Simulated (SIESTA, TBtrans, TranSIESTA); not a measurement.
# 3 Zr atoms in an Al chain (relaxed at zero bias, lead layers held): electron transport, part 3 of 6

Aim: the current through 3 Zr atoms in an Al chain (relaxed at zero bias, lead layers held) as the bias grows, with the potential solved under bias. The current runs along the third cell vector; the first and last atoms are layers of the leads.

SIESTA 5.4.2, TranSIESTA 5.4.2 and TBtrans 5.4.2; PBE, numerical atomic orbitals (DZP), PseudoDojo norm-conserving files converted to PSML; Green functions with half-infinite leads (the session's first sound run).

So far. Step 3 (The electrode): SIESTA lists orbital radii in bohr. The longest on the lead's atoms, 7.97 bohr, is 4.22 Å, so two such orbitals overlap up to 8.43 Å; the nearest atoms of layers two apart are 12.00 Å apart. The projectors of the pseudopotentials let the Hamiltonian reach a little farther than the overlap. Step 4 (Self-consistent junction, 0 V): The open region is not held to a fixed charge; it ends 0.031 electron under neutrality, which can shift levels.

## (5) T(E) at 0 V

This step: PBE, numerical atomic orbitals (DZP), PseudoDojo norm-conserving files converted to PSML; open system by non-equilibrium Green functions (TBtrans 5.4.2).

T(E) comes from the Green function of the saved Hamiltonian with both leads attached, energy by energy.

The input, TBT.fdf:

```
TS.Voltage 0 eV
%block TBT.k
  1 0 0 0.0
  0 1 0 0.0
  0 0 1 0.0
%endblock TBT.k
%block TBT.Contour.line
  from -2.0125 eV to 2.0125 eV
  delta 0.025 eV
  method mid-rule
%endblock TBT.Contour.line
TBT.T.Bulk true
TBT.DOS.Gf true
TBT.T.Eig 3
TBT.Elecs.Eta 0.0001 eV
TBT.DOS.A true
TBT.Current.Orb true
%include DEV.fdf
```

Started as:

```
> OMP_NUM_THREADS=1 mpirun -n 4 tbtrans TBT.fdf > main.tbt0.out
```

Output:

```text
[set-up: chosen lines alone; mixer, timer, moment and ruler lines and repeats of a warning are left out throughout]
                           *  WELCOME TO TBtrans  *
reinit: Reading from file TBT.fdf
reinit: System Label: DEV
tbt: Number of transport k-points = 1
tbt: Electronic temperature (reference)             =  300.0000 K
tbt: No applied bias
tbt:           >> Electrodes <<
tbt: >> Left
tbt:   Chemical shift                               =    0.000000 eV
tbt:   Electronic temperature                       =  300.000000 K
tbt:   Electrode self-energy imaginary Eta          =  0.1000E-03 eV
tbt: >> Right
tbt:   Chemical shift                               =    0.000000 eV
tbt:   Electronic temperature                       =  300.000000 K
tbt:   Electrode self-energy imaginary Eta          =  0.1000E-03 eV
ts:              >> TBtrans contour <<
 Left principal cell is perfect!
 Right principal cell is perfect!
Region (7): [A]-device
  [ 5 -- 11 ]
  [ 1 -- 4 ]
  [ 5 -- 8 ]
  [ 12 -- 15 ]
  [ 8 -- 11 ]
Region (3): [TRI] device region
tbt: [memory] sum of electrode and sparse: 986.652 kB
tbt: Estimated file size of DEV.TBT.nc: 5.890 MB
[...]
Currents (ensure entire Fermi function window):
Left -> Right, V [V] / I [A]:  0.00000     V /  0.00000     A
Left -> Right, V [V] / P [W]:  0.00000     V /  0.00000     W
```

Elapsed: 1.2 s, on 4 MPI ranks of Arm Neoverse V2, shared host; peak memory 0.18 GiB.

This step gave:

```yaml
transmission_at_the_fermi_level: 1.563
open_channels_of_the_lead: 1.998
conductance: 1.560 G₀
thermopower: -2.771 μV/K
```

One spin; set to 0 where a lead has no channel. Transmission against energy, zero at the Fermi level:

| energy (eV) | transmission |
| --- | --- |
| -2.000 | 0.808 |
| -1.800 | 0.979 |
| -1.700 | 1.000 |
| -1.600 | 0.976 |
| -1.400 | 0.813 |
| -1.200 | 0 |
| -1.000 | 0 |
| -0.800 | 0 |
| -0.600 | 0 |
| -0.400 | 0 |
| -0.200 | 1.34 |
| 0.000 | 1.56 |
| 0.200 | 1.63 |
| 0.300 | 1.64 |
| 0.400 | 1.63 |
| 0.600 | 1.51 |
| 0.800 | 1.16 |
| 1.000 | 0.644 |
| 1.200 | 0.266 |
| 1.400 | 0.117 |
| 1.600 | 0.0748 |
| 1.800 | 0.0322 |
| 2.000 | 0.148 |

Mulliken DOS an atom, one spin over height of the atomic layer and energy from the Fermi level.

log10 of the mean of each cell in states/eV. Values, 12 rows by 7 columns:
```
-0.3 -0.7 -0.2 -0.2 -0.2 -0.7 -0.3
-0.3 -0.6 -0.3 -0.4 -0.3 -0.6 -0.3
-0.5 -0.4 -0.3 -0.3 -0.3 -0.4 -0.5
-0.8 -0.3 -0.3 -0.2 -0.3 -0.3 -0.8
-0.5 -0.2 -0.4 -0.4 -0.4 -0.2 -0.5
-0.2 -0.3 -0.4 -0.5 -0.4 -0.3 -0.2
-0.1 -0.3 -0.4 -0.6 -0.4 -0.3 -0.1
-1.2 -1.1 -1.1 -1.5 -1.1 -1.1 -1.2
-4.1 -4.6 -4.3 -4.3 -4.3 -4.6 -4.1
-1.4 -1.3 -1.2 -1.4 -1.2 -1.3 -1.4
-0.9 -0.9 -0.8 -0.7 -0.8 -0.9 -0.9
-0.9 -0.9 -0.8 -0.7 -0.8 -0.9 -0.9
```
Columns: height of the atomic layer (Å) from 10.8 to 25.7; rows upwards: energy from the Fermi level (eV) from -2 to 2.

One spin. The open channels of the lead by energy, zero at the Fermi level:

| energy (eV) | open channels of the lead |
| --- | --- |
| -2.000 | 1.000 |
| -1.800 | 1.000 |
| -1.600 | 1.000 |
| -1.400 | 1.000 |
| -1.200 | 2.5e-7 |
| -1.000 | 1.1e-8 |
| -0.800 | 3.6e-9 |
| -0.600 | 3.4e-9 |
| -0.400 | 2.5e-6 |
| -0.200 | 2.00 |
| 0.000 | 2.00 |
| 0.200 | 2.00 |
| 0.400 | 2.00 |
| 0.600 | 2.00 |
| 0.800 | 2.00 |
| 1.000 | 3.00 |
| 1.200 | 3.00 |
| 1.400 | 3.00 |
| 1.600 | 3.00 |
| 1.800 | 3.00 |
| 2.000 | 3.00 |

The density of states, device has structure finer than the step of the table below, so its rows give means over 0.1 eV, whole bins alone (the curve runs from -2 to 2 eV). Peaks (eV: height): -1.30: 1.44, -0.47: 1.50, 0.00: 3.68.

One spin; device region. Density of states, device against energy, zero at the Fermi level; means over each step:

energy (eV), density of states, device (states/eV) and a bar:
```
     -1.9       1.06 #########
     -1.8       1.04 #########
     -1.7       1.02 ########
     -1.6       1.01 ########
     -1.5       1.00 ########
     -1.4       1.11 #########
     -1.3       1.17 ##########
     -1.2       0.08 #
     -1.1       0.00 
     -1.0       0.00 
     -0.9       0.00 
     -0.8       0.00 
     -0.7       0.00 
     -0.6       0.00 
     -0.5       0.38 ###
     -0.4       0.51 ####
     -0.3       3.07 ##########################
     -0.2       3.54 #############################
     -0.1       3.60 ##############################
      0.0       3.61 ##############################
      0.1       3.53 #############################
      0.2       3.38 ############################
      0.3       3.29 ###########################
      0.4       3.21 ###########################
      0.5       3.16 ##########################
      0.6       3.14 ##########################
      0.7       3.10 ##########################
      0.8       3.06 #########################
      0.9       3.04 #########################
      1.0       3.07 ##########################
      1.1       3.01 #########################
      1.2       2.92 ########################
      1.3       2.84 ########################
      1.4       2.77 #######################
      1.5       2.73 #######################
      1.6       2.72 #######################
      1.7       2.79 #######################
      1.8       2.91 ########################
      1.9       3.34 ############################
```

Eigenchannel transmission against energy, zero at the Fermi level:

| energy (eV) | channel 1 | channel 2 | channel 3 |
| --- | --- | --- | --- |
| -2.000 | 0.808 | 6.1e-13 | 0 |
| -1.900 | 0.911 | 5.7e-13 | 0 |
| -1.800 | 0.979 | 5.3e-13 | 0 |
| -1.700 | 1.000 | 4.7e-13 | 6.0e-14 |
| -1.600 | 0.976 | 4.7e-13 | 4.7e-13 |
| -1.500 | 0.914 | 2.8e-13 | 6.2e-14 |
| -1.400 | 0.813 | 1.3e-13 | 4.5e-14 |
| -1.300 | 0.543 | 5.4e-14 | 5.4e-14 |
| -1.200 | 1.1e-6 | 3.5e-12 | 8.5e-14 |
| -1.100 | 1.0e-8 | 1.6e-11 | 1.7e-13 |
| -1.000 | 4.5e-9 | 3.6e-12 | 4.2e-13 |
| -0.900 | 2.2e-9 | 2.2e-12 | 1.3e-12 |
| -0.800 | 1.4e-9 | 5.6e-12 | 5.6e-12 |
| -0.700 | 1.1e-9 | 3.6e-11 | 3.6e-11 |
| -0.600 | 9.3e-10 | 4.9e-10 | 4.9e-10 |
| -0.500 | 1.1e-7 | 1.1e-7 | 9.6e-10 |
| -0.400 | 4.7e-7 | 4.7e-7 | 1.2e-9 |
| -0.300 | 0.483 | 0.483 | 1.7e-9 |
| -0.200 | 0.671 | 0.671 | 3.3e-9 |
| -0.100 | 0.745 | 0.745 | 1.2e-8 |
| 0.000 | 0.782 | 0.782 | 3.4e-6 |
| 0.100 | 0.803 | 0.803 | 1.6e-9 |
| 0.200 | 0.816 | 0.816 | 2.8e-9 |
| 0.300 | 0.821 | 0.821 | 1.5e-9 |
| 0.400 | 0.815 | 0.815 | 1.1e-9 |
| 0.500 | 0.795 | 0.795 | 9.7e-10 |
| 0.600 | 0.753 | 0.753 | 1.0e-9 |
| 0.700 | 0.683 | 0.683 | 1.4e-9 |
| 0.800 | 0.579 | 0.579 | 2.9e-9 |
| 0.900 | 0.449 | 0.449 | 2.8e-4 |
| 1.000 | 0.312 | 0.312 | 0.0211 |
| 1.100 | 0.193 | 0.193 | 0.0389 |
| 1.200 | 0.106 | 0.106 | 0.0537 |
| 1.300 | 0.0654 | 0.0522 | 0.0522 |
| 1.400 | 0.0735 | 0.0219 | 0.0219 |
| 1.500 | 0.0767 | 0.00704 | 0.00704 |
| 1.600 | 0.0726 | 0.00108 | 0.00108 |
| 1.700 | 0.0579 | 6.0e-5 | 6.0e-5 |
| 1.800 | 0.0289 | 0.00165 | 0.00165 |
| 1.900 | 0.00456 | 0.00456 | 4.6e-5 |
| 2.000 | 0.131 | 0.00811 | 0.00811 |

The conductance is 1.56 G0. The largest eigenchannels at the Fermi level pass 0.78 and 0.78. The density of states has a one-point peak at -0.47 eV that leaves no mark in T(E): a state that the leads don't reach. Once a bias window covers it, its filling is not fixed by the method. By hand: With G0 = 2e²/h = 77.48 µS, G = 1.56 × 77.48 µS = 121 µS, a resistance of 8.28 kΩ. Mott's formula S = −(π²k²T/3e) d ln T/dE has the factor 7.33 µV/K × eV at 300 K; T(−0.05 eV) = 1.531 and T(+0.05 eV) = 1.588 give a slope of 0.360 per eV and S ≈ -2.64 µV/K, against -2.77 from the full integral. The shot noise follows from the channels: F = ΣT(1 − T)/ΣT = 0.341 / 1.56 = 0.22.

(Part 3 of 6 ends here.)

[Logs are printed without paths, hosts, clocks, repeated set-up lines and the standing remarks that a program may print on its own settings, such as how far it seeks lower states.]

[Hosts, paths, dates, database ids (printed as entryN), source tags and the programs' standing remarks are cut or masked in the printed files.]

[The hand estimate by Mott's formula is printed only where it lies within 25 % of the full integral.]
